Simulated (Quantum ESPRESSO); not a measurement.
# CaFe2As2: parallel and opposed starts, part 2 of 3

Does CaFe2As2 prefer parallel or opposed moments, or none?

Quantum ESPRESSO 7.5; PBEsol; plane waves with GBRV 1.5 PBEsol potentials, no spin-orbit coupling.

So far, absolute magnetization (μB): step 2 (run 1 (ferro ++)) 5.31.

## 4. Run 3 (antiferro q=(1/2,1/2,0) +−−+)

This order needs a doubled cell of 10 atoms.

Input file pw.in:

```
&CONTROL
  calculation = 'scf'
  prefix = 'pwscf'
  outdir = './tmp'
  pseudo_dir = './pseudo'
  disk_io = 'nowf'
/
&SYSTEM
  ibrav = 0
  nat = 10
  ntyp = 4
  ecutwfc = 40
  ecutrho = 280
  nbnd = 67
  occupations = 'smearing'
  smearing = 'fd'
  degauss = 0.00734986
  nspin = 2
  starting_magnetization(1) = 0
  starting_magnetization(2) = 0.175
  starting_magnetization(3) = -0.175
  starting_magnetization(4) = 0
/
&ELECTRONS
  conv_thr = 2d-08
  electron_maxstep = 150
  mixing_beta = 0.3
/
ATOMIC_SPECIES
Ca     40.0780 ca_pbesol_v1.uspp.F.UPF
Fe1    55.8450 fe_pbesol_v1.5.uspp.F.UPF
Fe2    55.8450 fe_pbesol_v1.5.uspp.F.UPF
As     74.9216 as_pbesol_v1.uspp.F.UPF
CELL_PARAMETERS angstrom
   0.0000000000    5.4952074688   11.8023878408
   2.7440008356    2.7476037344   11.8023878408
   2.7440008356    2.7476037344    0.0000000000
ATOMIC_POSITIONS crystal
Ca      0.0000000000    0.5000000000    0.5000000000
Ca      0.5000000000    0.5000000000    0.5000000000
Fe1     0.0000000000    0.2500000000    0.2500000000
Fe2     0.5000000000    0.2500000000    0.2500000000
Fe2     0.0000000000    0.7500000000    0.7500000000
Fe1     0.5000000000    0.7500000000    0.7500000000
As      0.0000000000    0.8762355000    0.1237645000
As      0.5000000000    0.8762355000    0.1237645000
As      0.0000000000    0.1237645000    0.8762355000
As      0.5000000000    0.1237645000    0.8762355000
K_POINTS automatic
4 8 8 0 0 0
```

The run is started by

```bash
$ OMP_NUM_THREADS=1 mpirun -n 4 pw.x -nk 4 -in pw.in > pw.out
```

Output:

```text
     [... lines left out ...]
Program PWSCF v.7.5 starts
     [... lines left out ...]
     number of atoms/cell      =           10
     [... lines left out ...]
     number of electrons       =       104.00
     number of Kohn-Sham states=           67
     kinetic-energy cutoff     =      40.0000  Ry
     charge density cutoff     =     280.0000  Ry
     scf convergence threshold =      2.0E-08
     [... lines left out ...]
      8 Sym. Ops., with inversion, found ( 4 have fractional translation)
     [... lines left out ...]
     number of k points=    55  Fermi-Dirac smearing, width (Ry)=  0.0073
     [... lines left out ...]
     iteration # 19     ecut=    40.00 Ry     beta= 0.30
     [... lines left out ...]
     Magnetic moment per site  (integrated on atomic sphere of radius R)
     atom   1 (R=0.098)  charge=  8.4939  magn=  0.0000
     atom   2 (R=0.098)  charge=  8.4939  magn=  0.0000
     atom   3 (R=0.078)  charge= 14.2971  magn=  2.3409
     atom   4 (R=0.078)  charge= 14.2971  magn= -2.3408
     atom   5 (R=0.078)  charge= 14.2971  magn= -2.3408
     atom   6 (R=0.078)  charge= 14.2971  magn=  2.3409
     atom   7 (R=0.078)  charge=  2.7244  magn=  0.0249
     atom   8 (R=0.078)  charge=  2.7244  magn= -0.0249
     atom   9 (R=0.078)  charge=  2.7244  magn= -0.0249
     atom  10 (R=0.078)  charge=  2.7244  magn=  0.0249
     [... lines left out ...]
     the Fermi energy is    10.9644 ev
!    total energy              =   -1310.73947639 Ry
     estimated scf accuracy    <          2.5E-09 Ry
     smearing contrib. (-TS)   =      -0.02393221 Ry
     [... lines left out ...]
     total magnetization       =     0.00 Bohr mag/cell
     absolute magnetization    =    10.15 Bohr mag/cell
     convergence has been achieved in  19 iterations
```

Wall time 8.5 min (4 MPI ranks of Intel Xeon Platinum 8375C at 2.90GHz (Ice Lake), shared host); peak memory 1.9 GiB; 34 min of CPU time.

Spin moment in the atom's sphere by atom:

```
atom  spin moment in the atom's sphere (μB)
 Ca1                                   0.00
 Ca2                                   0.00
 Fe3                                   2.34
 Fe4                                  -2.34
 Fe5                                  -2.34
 Fe6                                   2.34
 As7                                   0.02
 As8                                  -0.02
 As9                                  -0.02
As10                                   0.02
```

Numbers from this step:

| Property | Result |
| --- | --- |
| smearing term TS | 0.3256 eV |
| magnetization | 0 μB |
| absolute magnetization | 10.15 μB |
| final state | antiferromagnetic |

## 5. Run 4, typed as no spin polarisation

Input file pw.in:

```
&CONTROL
  calculation = 'scf'
  prefix = 'pwscf'
  outdir = './tmp'
  pseudo_dir = './pseudo'
  disk_io = 'nowf'
/
&SYSTEM
  ibrav = 0
  nat = 5
  ntyp = 3
  ecutwfc = 40
  ecutrho = 280
  nbnd = 36
  occupations = 'smearing'
  smearing = 'fd'
  degauss = 0.00734986
/
&ELECTRONS
  conv_thr = 1d-08
  electron_maxstep = 150
  mixing_beta = 0.3
/
ATOMIC_SPECIES
Ca     40.0780 ca_pbesol_v1.uspp.F.UPF
Fe     55.8450 fe_pbesol_v1.5.uspp.F.UPF
As     74.9216 as_pbesol_v1.uspp.F.UPF
CELL_PARAMETERS angstrom
   0.0000000000    2.7476037344    5.9011939204
   2.7440008356    0.0000000000    5.9011939204
   2.7440008356    2.7476037344    0.0000000000
ATOMIC_POSITIONS crystal
Ca      0.5000000000    0.5000000000    0.5000000000
Fe      0.2500000000    0.2500000000    0.2500000000
Fe      0.7500000000    0.7500000000    0.7500000000
As      0.8762355000    0.8762355000    0.1237645000
As      0.1237645000    0.1237645000    0.8762355000
K_POINTS automatic
8 8 8 0 0 0
```

Output:

```text
     [... lines left out ...]
Program PWSCF v.7.5 starts
     [... lines left out ...]
     number of atoms/cell      =            5
     [... lines left out ...]
     number of electrons       =        52.00
     number of Kohn-Sham states=           36
     kinetic-energy cutoff     =      40.0000  Ry
     charge density cutoff     =     280.0000  Ry
     scf convergence threshold =      1.0E-08
     [... lines left out ...]
      8 Sym. Ops., with inversion, found
     [... lines left out ...]
     number of k points=    95  Fermi-Dirac smearing, width (Ry)=  0.0073
     [... lines left out ...]
     iteration # 13     ecut=    40.00 Ry     beta= 0.30
     [... lines left out ...]
     the Fermi energy is    10.7946 ev
!    total energy              =    -655.34713261 Ry
     estimated scf accuracy    <          7.2E-10 Ry
     smearing contrib. (-TS)   =      -0.01631832 Ry
     [... lines left out ...]
     convergence has been achieved in  13 iterations
```

Wall time 47 s (4 MPI ranks); peak memory 0.59 GiB.

This step gave:

| Quantity | Value |
| --- | --- |
| smearing term TS | 0.2220 eV |
| final state | non-magnetic (no spin polarisation) |

## 6. Ranking

An order is kept where moments of 0.15 μB or more survive with the typed signs; meshes match where a doubled cell samples the same k points as the first cell.

Orders:

```
                       start        final state  typed order kept  energy over the lowest (meV a seeded atom)  largest site moment (μB)  net moment (μB a cell of the first run)  mesh matched  CPU time (s)
                    ferro ++      ferromagnetic               yes                                       46.29                     2.402                                     4.94           yes         428.2
antiferro q=(0,1/2,1/2) +--+  antiferromagnetic               yes                                           0                     2.216                                        0           yes          2348
antiferro q=(1/2,1/2,0) +--+  antiferromagnetic               yes                                       79.84                     2.341                                        0           yes          2029
        no spin polarisation       non-magnetic                 -                                       233.6                         0                                        0           yes         188.1
```

## 7. The lowest state again, with its states saved

Input file pw.in:

```
&CONTROL
  calculation = 'scf'
  prefix = 'pwscf'
  outdir = './tmp'
  pseudo_dir = './pseudo'
  disk_io = 'low'
/
&SYSTEM
  ibrav = 0
  celldm(1) = 8
  nat = 10
  ntyp = 4
  ecutwfc = 40
  ecutrho = 280
  nbnd = 71
  occupations = 'smearing'
  smearing = 'fd'
  degauss = 0.00734986
  nspin = 2
  starting_magnetization(1) = 0
  starting_magnetization(2) = 0.175
  starting_magnetization(3) = -0.175
  starting_magnetization(4) = 0
/
&ELECTRONS
  conv_thr = 2d-08
  electron_maxstep = 150
  mixing_beta = 0.3
/
ATOMIC_SPECIES
Ca     40.0780 ca_pbesol_v1.uspp.F.UPF
Fe1    55.8450 fe_pbesol_v1.5.uspp.F.UPF
Fe2    55.8450 fe_pbesol_v1.5.uspp.F.UPF
As     74.9216 as_pbesol_v1.uspp.F.UPF
CELL_PARAMETERS alat
   0.0000000000000    0.6490273196269    1.3939550397328
   1.2963525162571    0.0000000000000    2.7879100794657
   1.2963525162571    0.6490273196269    1.3939550397328
ATOMIC_POSITIONS crystal
Ca      0.5000000000    0.0000000000    0.5000000000
Ca      0.5000000000    0.5000000000    0.5000000000
Fe1     0.2500000000    0.0000000000    0.2500000000
Fe2     0.2500000000    0.5000000000    0.2500000000
Fe2     0.7500000000    0.0000000000    0.7500000000
Fe1     0.7500000000    0.5000000000    0.7500000000
As      0.8762355000    0.3762355000    0.1237645000
As      0.8762355000    0.8762355000    0.1237645000
As      0.1237645000    0.6237645000    0.8762355000
As      0.1237645000    0.1237645000    0.8762355000
K_POINTS automatic
8 4 8 0 0 0
```

Output:

```text
     [... lines left out ...]
Program PWSCF v.7.5 starts
     [... lines left out ...]
     number of atoms/cell      =           10
     [... lines left out ...]
     number of electrons       =       104.00
     number of Kohn-Sham states=           71
     kinetic-energy cutoff     =      40.0000  Ry
     charge density cutoff     =     280.0000  Ry
     scf convergence threshold =      2.0E-08
     [... lines left out ...]
      8 Sym. Ops., with inversion, found ( 4 have fractional translation)
     [... lines left out ...]
     number of k points=    55  Fermi-Dirac smearing, width (Ry)=  0.0073
     [... lines left out ...]
     iteration # 14     ecut=    40.00 Ry     beta= 0.30
     [... lines left out ...]
     Magnetic moment per site  (integrated on atomic sphere of radius R)
     atom   1 (R=0.303)  charge=  8.4852  magn= -0.0000
     atom   2 (R=0.303)  charge=  8.4852  magn= -0.0000
     atom   3 (R=0.238)  charge= 14.3048  magn=  2.2158
     atom   4 (R=0.238)  charge= 14.3048  magn= -2.2157
     atom   5 (R=0.238)  charge= 14.3048  magn= -2.2157
     atom   6 (R=0.238)  charge= 14.3048  magn=  2.2158
     atom   7 (R=0.238)  charge=  2.7315  magn= -0.0000
     atom   8 (R=0.238)  charge=  2.7315  magn=  0.0000
     atom   9 (R=0.238)  charge=  2.7315  magn=  0.0000
     atom  10 (R=0.238)  charge=  2.7315  magn= -0.0000
     [... lines left out ...]
     the Fermi energy is    10.9402 ev
!    total energy              =   -1310.76294983 Ry
     estimated scf accuracy    <          9.4E-09 Ry
     smearing contrib. (-TS)   =      -0.01749906 Ry
     [... lines left out ...]
     total magnetization       =     0.00 Bohr mag/cell
     absolute magnetization    =     9.85 Bohr mag/cell
     convergence has been achieved in  14 iterations
```

Elapsed: 7.9 min, on 4 MPI ranks; peak memory 2.1 GiB; 32 min of CPU time.

Read from the output:

```
smearing term TS       : 0.2381 eV
magnetization          : 0 μB
absolute magnetization : 9.846 μB
final state            : antiferromagnetic
largest moment         : 2.216 μB
```

(Continued in part 3 of 3.)

[Logs and program files are shortened in this print: banners, set-up blocks, solver, clock and traceback lines can be left out without a mark of their own.]

[Logs are printed without paths, hosts, clocks, repeated set-up lines and the standing remarks that a program may print on its own settings, such as how far it seeks lower states.]

[Hosts, paths, dates, database ids (printed as entryN), source tags and the programs' standing remarks are cut or masked in the printed files.]

[Where a cell is said to come from a database of computed structures, the database is the Materials Project.]
